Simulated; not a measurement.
# How settings change the result for glassy Al2O3 (180 atoms), part 2 of 2

Aim: see how far forces, energy, pressure and gap of glassy Al2O3 (180 atoms) move when the settings change, and what each change costs. A setting counts as converged where the r.m.s. difference of forces stays under 1 % of the r.m.s. force.

Kohn-Sham DFT, PBE, PAW (set soft_2), plane waves.

The cell: 72 Al and 108 O. The quench rate of 20 K/ps far exceeds what a furnace or splat quench reaches. The starting topology of bonds comes from the classical model. Only the Γ point is sampled in the main run, in a cell whose shortest periodic width is 13 Å.

So far. Step 9 (A changed input): The fault in the input: an unknown element (crystal.atoms[0].symbol = "ALx"). The fix is to type the element's symbol rightly. Step 10 (Other settings): Forces differ from the reference by 31 meV/Å r.m.s., 3.3 % of their size; the pressure by -0.55 GPa. It took 6.6 min and 13 cycles; the reference's time can't be set against it, since the two runs asked for unlike analyses.

**11. Cost against change**

Differences are against the plane-wave reference (Kohn-Sham DFT, PBE, PAW (set soft_2), plane waves), whose r.m.s. force component is 0.961 eV/Å. Energies are set beside the reference only for runs with its functional, potentials and electron count. The program adds a Pulay correction for the finite basis to its stress, so pressure follows the cutoff otherwise than in a code without one. Times are for 4 threads of Arm Neoverse V2, shared host. The reference's time includes grids, which some other runs skip.

```tsv
run	Δ force, r.m.s. (meV/Å)	share of r.m.s. force (%)	Δ energy (meV/atom)	Δ pressure (GPa)	Δ gap (eV)	cycles	time	host memory (GiB)
reference	-	-	-	-	-	9	56 s	3.3
cutoff 350 eV	10.3	1.08	53.7	-0.116	-0.0104	10	44 s	2.6
cutoff 600 eV	0.641	0.0667	-3.47	0.002	7.0e-4	9	89 s	5.0
dispersion D3(BJ)	5.51	0.573	-	-2.72	0	9	56 s	3.3
functional r2SCAN (500 eV)	74.1	7.72	-	-5.32	0.626	9	2.1 min	6.1
charge +1 (smearing 0.025 eV, spin polarised)	102	10.6	-	-	-	44	4.4 min	5.5
k-mesh 2×2×2	1.42	0.148	-0.404	0.0103	0.0012	10	57 min	8.1
hamiltonian.pseudopotentials.accuracy = "standard" and hamiltonian.pseudopotentials.kind = "nc"	31.4	3.27	-	-0.554	0.0012	13	6.6 min	7.3
```

**12. The reference in detail**

The comparisons rest on this run, so its electronic structure is set out here.

Neighbours are counted within 2.33 Å (O-Al).

Length of the force by element and coordination:

```tsv
element	coordination	atoms	mean length of the force (eV/Å)	spread	least	most
Al	all	72	1.65	0.688	0.135	3.63
Al	4	54	1.66	0.700	0.135	3.63
Al	5	16	1.63	0.671	0.478	2.74
Al	6	2	1.33	0.326	1.00	1.65
O	all	108	1.39	0.748	0.226	3.78
O	2	18	1.43	0.790	0.477	3.56
O	3	88	1.37	0.742	0.226	3.78
O	4	2	1.84	0.411	1.43	2.25
```

Löwdin charges by element and coordination (they lack the spilled electrons, 0.040 e an atom on average):

```tsv
element	coordination	atoms	mean charge (e)	spread	least	most
Al	all	72	1.36	0.027	1.27	1.41
Al	4	54	1.37	0.0194	1.32	1.41
Al	5	16	1.34	0.0242	1.29	1.38
Al	6	2	1.28	0.0074	1.27	1.29
O	all	108	-0.841	0.0206	-0.892	-0.792
O	2	18	-0.869	0.018	-0.892	-0.825
O	3	88	-0.836	0.015	-0.874	-0.796
O	4	2	-0.799	0.0061	-0.805	-0.792
```

Density of states as counts of states in windows of 1 eV (from the Fermi level), total and the larger projections:

```tsv
from (eV)	to (eV)	total	O p	Al p	O s
-18	-17	65.7	0.3	10.1	53.1
-17	-16	38.0	0.2	5.4	30.9
-16	-15	2.5	0.0	0.4	2.0
-15	-8	0.0	0.0	0.0	0.0
-8	-7	24.4	18.3	1.6	0.4
-7	-6	66.4	50.4	5.6	1.4
-6	-5	83.1	65.3	10.8	1.8
-5	-4	101.8	84.8	11.9	1.7
-4	-3	117.7	104.2	9.4	1.4
-3	-2	119.9	111.6	5.0	1.0
-2	-1	90.4	85.7	2.6	0.6
-1	0	43.0	41.0	1.1	0.2
0	1	1.3	1.2	0.0	0.0
1	2	0.0	0.0	0.0	0.0
2	3	1.5	0.0	0.1	0.4
3	4	0.6	0.0	0.1	0.2
4	5	11.6	1.7	3.7	2.6
```

With fixed occupations the program's Fermi level is the highest filled level; weight inside the gap is the broadening of levels at its edges.

Between -21 and -18 eV lie 110 more states.

The levels nearest the highest filled one (over half full), pooled over k-points and spins:

```tsv
level less the highest filled one (eV)	occupation
-0.449	2
-0.439	2
-0.380	2
-0.368	2
-0.248	2
0	2
2.90	0
4.16	0
4.42	0
4.52	0
4.54	0
4.74	0
```

Valence density in the ac plane at fractional y = 0.132, with atoms of Al and O within 0.2 Å of it. It is the smooth field of the valence electrons, not physical close to the nuclei.

Ten steps, logarithmic in the rise over the least value, from '0' (0.0 e/Å³) to '9' (6.3 e/Å³), each cell a mean:
```
00000000001111000011223454310000000
00000111111122210011223565420000000
00001122222466532101123454310000111
21001221124689852100111232100001233
32112221123688752100011122110012344
22345653212344421000112333211012333
12468985311111110000113455421112221
22468975212222110000012455432224553
32235543234676421000001234322357986
31112222236898632111100112211368996
21012343335787532234321111233346764
11124787532344322468863112333323332
32135999631111113589974211222222344
53235787521111112357764211111113577
64223443211011101134432121110013678
43223443211011111233211233210002455
11235786421111123565422233221000112
11136897421112235677532222210000011
32224665321112124565321112221001234
75322332222232112332211135553112467
75322111245654212233211358985312467
43222212357874212344432358985211245
11111111245653211234322345553100111
00000000112321000122211233221000000
```
Columns run along a (12.6 Å), rows up along c (12.6 Å). Atoms in or near the plane, at fractional coordinates: Al at (0.22, 0.82), Al at (0.00, 0.73), Al at (0.19, 0.14), Al at (0.62, 0.35), O at (0.14, 0.70), O at (0.75, 0.12), O at (0.18, 0.47), O at (0.56, 0.48), O at (0.93, 0.61), O at (0.37, 0.83).

Electrostatic potential energy in the ac plane at fractional y = 0.132, with atoms of Al and O within 0.2 Å of it. With pseudopotentials it is smooth inside the atoms' cores, unlike the true potential.

Ten even steps from '0' (-27 eV) to '9' (12 eV), each cell a mean:
```
99999999999999999987544568999999999
99999999889999999998877767999999999
99999876678875799999988888999999999
99998645546500079999887777899999999
77888546646620289999875445789999987
54687554457898999999875445789999755
75550027788999999999987666889998646
44650027889999999999999877777888754
78898776678757998999999987544572015
99999754456100677789999986455450005
99999865568423544689999987544576458
99999523789998545652279999877887678
89997000699999877720038999999986667
78877324899999999973256789999988644
67544578889999999986454468999999721
87544578888999999985576468999999987
98765226899999999866444578999999999
99986003899988767524777889999999999
99998546789875444567999999999999999
58986454478874454589999998789999863
38985576467676545789999981017999852
89986444573148888888877771017999988
99998777887689999987544467789999999
99999999999999999986455458999999999
```
Columns run along a (12.6 Å; values clipped at the 3rd and 97th percentile), rows up along c (12.6 Å). Atoms in or near the plane, at fractional coordinates: Al at (0.22, 0.82), Al at (0.00, 0.73), Al at (0.19, 0.14), Al at (0.62, 0.35), O at (0.14, 0.70), O at (0.75, 0.12), O at (0.18, 0.47), O at (0.56, 0.48), O at (0.93, 0.61), O at (0.37, 0.83).

Mean Löwdin charges: Al +1.36, O -0.84 e (they miss 0.84 % of the electrons, so they add up to more than the cell's charge).

**13. Distances and neighbours**

Bonds and neighbours are counted at the geometry of the runs.

Density 3.05 g/cm³, 11.10 Å³ an atom.

Pair distribution functions g(r), in bins of 0.1 Å:

```tsv
r (Å)	total	O-O	O-Al	Al-Al
1.55	0.00	0.00	0.00	0.00
1.65	1.20	0.00	2.51	0.00
1.75	3.77	0.00	7.85	0.00
1.85	2.92	0.00	6.08	0.00
1.95	0.72	0.00	1.51	0.00
2.05	0.42	0.00	0.88	0.00
2.15	0.15	0.00	0.32	0.00
2.25	0.04	0.00	0.08	0.00
2.35	0.09	0.05	0.15	0.00
2.45	0.18	0.36	0.10	0.00
2.55	0.59	1.50	0.09	0.00
2.65	0.85	1.86	0.23	0.43
2.75	1.53	3.49	0.27	0.89
2.85	1.69	3.54	0.33	1.65
2.95	1.43	2.51	0.47	1.91
3.05	1.56	2.38	0.40	3.23
3.15	1.29	1.40	0.60	3.10
3.25	1.25	1.03	0.85	2.91
3.35	0.98	0.56	1.04	1.75
3.45	0.86	0.53	1.12	0.82
3.55	0.91	0.48	1.13	1.22
3.65	0.81	0.43	1.26	0.32
3.75	0.89	0.47	1.31	0.57
3.85	0.79	0.52	1.04	0.67
3.95	0.80	0.40	1.26	0.35
4.05	0.90	0.40	1.41	0.53
4.15	1.00	0.57	1.43	0.68
4.25	1.11	0.47	1.66	0.88
4.35	1.15	0.69	1.59	0.84
4.45	1.14	0.88	1.47	0.74
4.55	1.20	1.00	1.47	0.82
4.65	1.04	1.01	1.06	1.08
4.75	1.06	1.39	0.87	0.87
4.85	0.90	1.23	0.56	1.20
4.95	1.05	1.55	0.69	1.02
5.05	0.91	1.41	0.61	0.65
5.15	0.85	1.20	0.52	1.09
5.25	1.00	1.51	0.59	1.05
5.35	0.94	1.27	0.63	1.11
5.45	1.02	1.30	0.71	1.28
5.55	1.09	1.26	0.95	1.10
5.65	1.01	1.22	0.77	1.27
5.75	1.02	0.96	0.98	1.32
5.85	0.99	0.87	0.99	1.24
```

Bonds by pair of elements; cutoffs follow the first minimum of g(r), held within bounds set by covalent radii, and pairs that aren't listed don't count as bonded:

```tsv
pair A-B	cutoff (Å)	bonds	mean length (Å)	spread (Å)	shortest (Å)	B about A	A about B
O-Al	2.33	308	1.82	0.114	1.60	2.85	4.28
```

How many atoms have how many bonded neighbours:

```tsv
element	mean	2	3	4	5	6
Al	4.28	0	0	54	16	2
O	2.85	18	88	2	0	0
```

Bond angles, per cent of each kind in bins of 5°:

```tsv
angle (°)	O-Al-O	Al-O-Al
70–75	0.6	0.0
75–80	1.9	0.0
80–85	5.5	0.3
85–90	6.8	2.4
90–95	9.1	6.1
95–100	11.7	5.4
100–105	12.1	5.1
105–110	15.0	10.2
110–115	10.7	8.8
115–120	8.0	13.9
120–125	5.8	15.0
125–130	3.5	8.8
130–135	1.4	6.8
135–140	1.0	4.4
140–145	0.6	4.1
145–150	1.2	3.4
150–155	0.8	0.3
155–160	1.2	1.7
160–165	1.0	2.0
165–170	1.0	0.7
170–175	1.0	0.3
175–180	0.4	0.0
```

Bond angles (no mean is given where the spread exceeds 20°):

```tsv
angle	count	mean (°)	spread (°)
O-Al-O	514	108	19.1
Al-O-Al	294	120	17.4
```

Oxygen atoms by the number of network formers (Si, P, Ge, B, Al, As, Ga) bound to them:

```tsv
network formers bound to O	O atoms	per cent
0	0	0
1	0	0
2	18	16.7
3	88	81.5
4	2	1.9
```

Network units: each former by its oxygen neighbours and how many of them bridge to another former:

```tsv
former	O neighbours	bridging O	atoms
Al	4	4	54
Al	5	5	16
Al	6	6	2
```

Bond length by coordination (bonds to H left out):

```tsv
element	coordination	atoms	mean bond length (Å)
Al	4	54	1.78
Al	5	16	1.90
Al	6	2	1.98
O	2	18	1.71
O	3	88	1.83
O	4	2	1.99
```

Rings of the network by King's shortest-path rule, up to 12 atoms, one path for each pair of neighbours; H, halogens, alkali and alkaline-earth atoms are left out, and the last column divides by all other atoms, bonded or not:

```tsv
ring size (atoms)	rings	per network atom
4	23	0.128
6	68	0.378
8	143	0.794
10	40	0.222
12	2	0.011
```

For some of the pairs, g(r) has its first main peak near 2.8 Å (O-O), 1.8 Å (O-Al) and 3.1 Å (Al-Al). With the cutoffs above, 75 % of Al atoms have 4 and 81 % of O atoms have 3 bonded neighbours. 17 % of the oxygens bridge two formers (Al) and 0 % are non-bridging; 82 % join three; 2 % join four. The commonest Al unit has 4 oxygens, 4 of them shared with other formers (54 of 72 atoms). Bonds at O atoms with 2 neighbours average 1.71 Å, against 1.83 Å at those with 3. Rings of 8 atoms are the most common (52 % of those counted); sizes run from 4 to 12, where the search stops.

The surroundings of O126, which has 4 bonded neighbours where the commonest count for O is 3, nearest first, numbered as they follow in the input and with coordinates relative to it.

```tsv
atom	x	y	z	distance (Å)	bonds	Löwdin charge (e)	Fx	Fy	Fz (eV/Å)
O126	0.00	0.00	0.00	0.00	4	-0.79	-1.11	0.71	-0.56
Al22	-0.71	1.67	0.50	1.88	5	1.36	1.50	-1.29	0.17
Al16	-0.76	-0.91	1.57	1.97	4	1.40	-0.48	1.99	-1.58
Al56	-1.35	-0.96	-1.19	2.04	6	1.29	0.27	-1.06	1.24
Al46	0.89	0.73	-1.75	2.09	5	1.32	-0.46	-0.09	0.07
O112	-1.19	0.68	2.12	2.53	3	-0.84	0.25	0.78	-0.95
O98	-0.07	2.17	-1.31	2.53	3	-0.84	-0.76	-0.46	0.89
O128	0.18	-2.49	-0.67	2.59	3	-0.84	0.31	2.32	-0.35
O86	-2.05	-1.54	0.67	2.65	3	-0.87	0.65	1.25	0.31
O163	2.16	-0.44	-1.56	2.70	3	-0.84	0.85	-1.11	0.16
Al63	1.91	-1.94	-0.57	2.78	4	1.37	-0.47	-0.05	0.60
O90	-0.53	-0.44	-2.70	2.78	3	-0.84	0.56	1.78	1.54
O167	0.33	-2.01	2.13	2.94	3	-0.85	1.57	-2.90	1.85
O173	-2.57	0.37	-1.38	2.94	3	-0.83	0.91	1.22	-1.13
```

The column of bonds counts only the pairs O-Al within 2.33 Å; other neighbours, such as metal atoms beside each other in a compound, aren't counted, and periodic images can show an atom twice.

**14. Results**

```
free energy per atom                             : -556.7640 eV/atom
pressure                                         : 4.442 GPa
r.m.s. force component                           : 0.9606 eV/Å
gap (highest filled to lowest empty level) : 2.901 eV
wall time of the 8 DFT runs                      : 74 min
```

**Reading.** Tightening the reference moves its forces by 0.067 % with a cutoff of 600 eV and 0.15 % with the k-mesh 2×2×2, within the tolerance. Of the other numerical variants, cutoff 350 eV (1.1 %) lies over 1 %. Among the changes of functional, dispersion, potentials or spin set against this reference that can be judged, functional r2SCAN (500 eV) moves the forces most, by 74 meV/Å r.m.s. (7.7 %). Left aside here: hamiltonian.pseudopotentials.accuracy = "standard" and hamiltonian.pseudopotentials.kind = "nc" (31 meV/Å).

In the run with charge +1 (smearing 0.025 eV, spin polarised): the moment of 0.93 μB falls short of a whole electron because smearing spreads the odd electron over both spins. In the reference run: filled and empty levels are parted by 2.90 eV (at Γ alone); a semilocal functional tends to put such gaps too low. In a disordered cell it changes from sample to sample, and tail or defect levels can set it. With the cutoffs above, 75 % of Al atoms have 4 and 81 % of O atoms have 3 bonded neighbours. 17 % of the oxygens bridge two formers (Al) and 0 % are non-bridging; 82 % join three; 2 % join four.

Caveats: In the spin-polarised runs the search for a state of lower energy was switched off. The force components of 0.96 eV/Å r.m.s. hold both thermal displacement and the mismatch between the potential that made the cell and DFT. The stress is far from hydrostatic: its diagonal is 6.6, 4.1, 2.7 GPa, compression counted positive. The pressure of 4.4 GPa is that of one thermal frame, in which the classical model's bond lengths enter as well as the volume, without the kinetic term. Charged cells carry a uniform neutralising background, with no correction for images.

Calculation beside experiment:

```tsv
quantity	measured	this cell	difference	method of the measurement
number of O about Al	4.73	4.28	-9.6 %	27Al MAS NMR
```

The cell differs from the measured neighbour counts by up to 9.6 %. The network comes from the model that made the cell; DFT did not move the atoms, so distances and counts test that model. Our coordination numbers hang on a cutoff, and experiments count neighbours in their own ways.

[Logs are printed without paths, hosts, clocks, repeated set-up lines and the standing remarks that a program may print on its own settings, such as how far it seeks lower states.]

[Hosts, paths, dates, database ids (printed as entryN), source tags and the programs' standing remarks are cut or masked in the printed files.]
